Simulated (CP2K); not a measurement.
# Inner-shell spectrum of trifluorotoluene, part 3 of 3

Wanted: line positions and strengths at the C K edge of trifluorotoluene.

CP2K 2026.2; core excitations of trifluorotoluene by linear-response TDDFT with core-valence separation.

So far. Step 2 (Relaxing the start structure): The optimisation converged. Bond lengths (Å): F1–C2 1.368, C2–F3 1.372, C2–F4 1.373, C2–C5 1.507, C5–C6 1.400, C5–C10 1.401, C6–C7 1.397, C7–C8 1.398, C8–C9 1.398, C9–C10 1.395, C–H 1.089. Step 4 (GW2X correction, C K edge): Against PBEh(45%) in aug-cc-pVDZ, the leading lines move by +6.79 eV (C2, to 295.72), +5.57 eV (C5, to 287.24), +5.81 eV (C6, to 287.11), +5.81 eV (C7, to 287.23) and +5.81 eV (C8, to 287.02).

## 6. Another basis, C K edge

Level of this step: core excitations by linear-response TDDFT with core-valence separation, all-electron GAPW, PBEh(45%) (CP2K).

Changed: basis from aug-cc-pVDZ to aug-pc-1.

File run.inp:

```
&GLOBAL
  PROJECT mol
  RUN_TYPE ENERGY
  PRINT_LEVEL LOW
  PREFERRED_DIAG_LIBRARY SCALAPACK
&END GLOBAL
&FORCE_EVAL
  &DFT
    BASIS_SET_FILE_NAME EMSL_BASIS_SETS
    POTENTIAL_FILE_NAME POTENTIAL
    AUTO_BASIS RI_XAS MEDIUM
    CHARGE 0
    &MGRID
      CUTOFF 300
      REL_CUTOFF 50
      NGRIDS 5
    &END MGRID
    &QS
      METHOD GAPW
    &END QS
    &POISSON
      PERIODIC NONE
      PSOLVER WAVELET
    &END POISSON
    &SCF
      SCF_GUESS ATOMIC
      EPS_SCF 1.0E-07
      MAX_SCF 60
    &END SCF
    &XC
      &XC_FUNCTIONAL
        &HYB_GGA_XC_PBEH
          _BETA 0.45
        &END HYB_GGA_XC_PBEH
      &END XC_FUNCTIONAL
      &HF
        FRACTION 0.45
        &MEMORY
          MAX_MEMORY 6000
        &END MEMORY
      &END HF
    &END XC
    &XAS_TDP
      &DONOR_STATES
        DEFINE_EXCITED BY_INDEX
        ATOM_LIST 2 5 6 7 8
        STATE_TYPES 1s 1s 1s 1s 1s
        N_SEARCH 10
        LOCALIZE
      &END DONOR_STATES
      TAMM_DANCOFF T
      N_EXCITED 30
      GRID C 150 200
      &KERNEL
        RI_REGION 3
        &XC_FUNCTIONAL
          &HYB_GGA_XC_PBEH
            _BETA 0.45
          &END HYB_GGA_XC_PBEH
        &END XC_FUNCTIONAL
        &EXACT_EXCHANGE
          FRACTION 0.45
        &END EXACT_EXCHANGE
      &END KERNEL
    &END XAS_TDP
    &LOCALIZE
    &END LOCALIZE
  &END DFT
  &SUBSYS
    &CELL
      ABC 14 14 14
      PERIODIC NONE
    &END CELL
    &TOPOLOGY
      &CENTER_COORDINATES
      &END CENTER_COORDINATES
    &END TOPOLOGY
    &COORD
      F     2.740054    0.355654   -1.148011
      C     2.187737    0.034580    0.061945
      F     2.650041    0.981606    0.940260
      F     2.737922   -1.176663    0.400528
      C     0.681923    0.000064    0.028400
      C     0.009766   -1.181939   -0.302800
      C    -1.386776   -1.193359   -0.342720
      C    -2.109978   -0.031057   -0.058225
      C    -1.433586    1.150222    0.260385
      C    -0.038967    1.169092    0.303864
      H     0.575156   -2.087785   -0.515958
      H    -1.910936   -2.115732   -0.591043
      H    -3.199410   -0.047561   -0.081315
      H    -1.993292    2.057927    0.483801
      H     0.490347    2.084948    0.560891
    &END COORD
    &KIND F
      BASIS_SET aug-pc-1
      POTENTIAL ALL
    &END KIND
    &KIND C
      BASIS_SET aug-pc-1
      POTENTIAL ALL
    &END KIND
    &KIND H
      BASIS_SET aug-pc-1
      POTENTIAL ALL
    &END KIND
  &END SUBSYS
&END FORCE_EVAL
```

Started as:

```sh
OMP_NUM_THREADS=2 cp2k.psmp -i run.inp -o run.out
```

Numbers of over 12 decimals in the logs are rounded to 6 here.

The log of the run:

```text
 [... SCF ...]
 Total energy:                                              -568.627596
 [...]
  # Start of calculations for donor state of type 1s for atom   6 of kind C
    The following localized MO(s) have been associated with the donor state(s)
    based on the overlap with the components of a minimal STO basis:
                                             Spin   MO index     overlap(sum)
                                                1          6          0.98682
[...]
Mulliken population analysis retricted to the associated MO(s) yields:
                                                  Spin  MO index     charge
                                                     1         5      0.986
    Calculations done:
    First singlet XAS excitation energy (eV):                281.436280
  !===========================================================================!
  !     End of TDDFPT driven X-rays absorption spectroscopy calculations      !
  !===========================================================================!
 ENERGY| Total FORCE_EVAL ( QS ) energy [hartree]           -568.627596
```

Run time: 3.3 min. Hardware: 2 threads of Arm Neoverse V1, shared host; peak memory 4.2 GiB; 6.1 min of CPU time.

Against PBEh(45%) in aug-cc-pVDZ, the leading lines move by -0.15 eV (C2, to 288.78), -0.23 eV (C5, to 281.44), -0.20 eV (C6, to 281.10), -0.25 eV (C7, to 281.17) and -0.24 eV (C8, to 280.97); the strength of C2's goes from 0.0470 to 0.0493.

```
                             atom  energy (eV)  states  strength, one atom
         C2 (bonded to C and 3 F)       288.78       1              0.0493
                                        289.83       1              0.0915
                                        290.86       1              0.0021
                                        291.46       1              0.0218
               C5 (bonded to 3 C)       281.44       1              0.0489
                                        286.29       1              0.0073
                                        286.40       1              0.0019
                                        286.48       1              0.0017
C6 (bonded to 2 C and H), 2 alike       281.10       1              0.0559
                                        284.64       1              0.0103
                                        285.52       1              0.0039
                                        286.00       1              0.0022
C7 (bonded to 2 C and H), 2 alike       281.17       1              0.0547
                                        284.25       1              0.0117
                                        285.34       1              0.0017
                                        285.77       1              0.0031
         C8 (bonded to 2 C and H)       280.97       1              0.0550
                                        284.26       1              0.0118
                                        285.50       1              0.0033
                                        285.81       1              0.0031
```

## 7. The C K edge level by level

```
           level  exact exchange (%)  C2 (eV)  C5 (eV)  C6 (eV)  C7 (eV)  C8 (eV)
            PBE0                  25  284.87*   275.96   275.71   275.78   275.59
       PBEh(45%)                  45   288.93   281.67   281.30   281.42   281.21
PBEh(45%) + GW2X                  45   295.72   287.24   287.11   287.23   287.02
```

Leading lines; a star marks one with a weaker line over the strength cut below it.

## 8. Outcome

```yaml
c_1s_ionisation_energy_pbeh_45_gw2x: C2 299.97, C5 292.69, C6 292.62, C7 292.48 and C8 292.53 eV
c_k_edge_leading_lines_pbeh_45_gw2x: C2 295.72 eV, C5 287.24 eV, C6 287.11 eV, C7 287.23 eV and C8 287.02 eV
```

What this shows: At PBEh(45%) + GW2X the leading lines run from C8 (bonded to 2 C and H) to C2 (bonded to C and 3 F) over 8.70 eV. Lines are vertical, at one geometry, with no vibrational structure. GW2X ionisation energies and lines can be off by 1 to 2 eV either way, and a good line position may hide errors that cancel. These values hold no scalar relativity, about 0.1 eV for C 1s. Rydberg lines, and the discretised continuum above threshold, depend on the basis and the box.

[Banner, clock and machine lines of the logs are left out without a mark of their own.]

[Logs are printed without paths, hosts, clocks, repeated set-up lines and the standing remarks that a program may print on its own settings, such as how far it seeks lower states.]

[Hosts, paths, dates, database ids (printed as entryN), source tags and the programs' standing remarks are cut or masked in the printed files.]
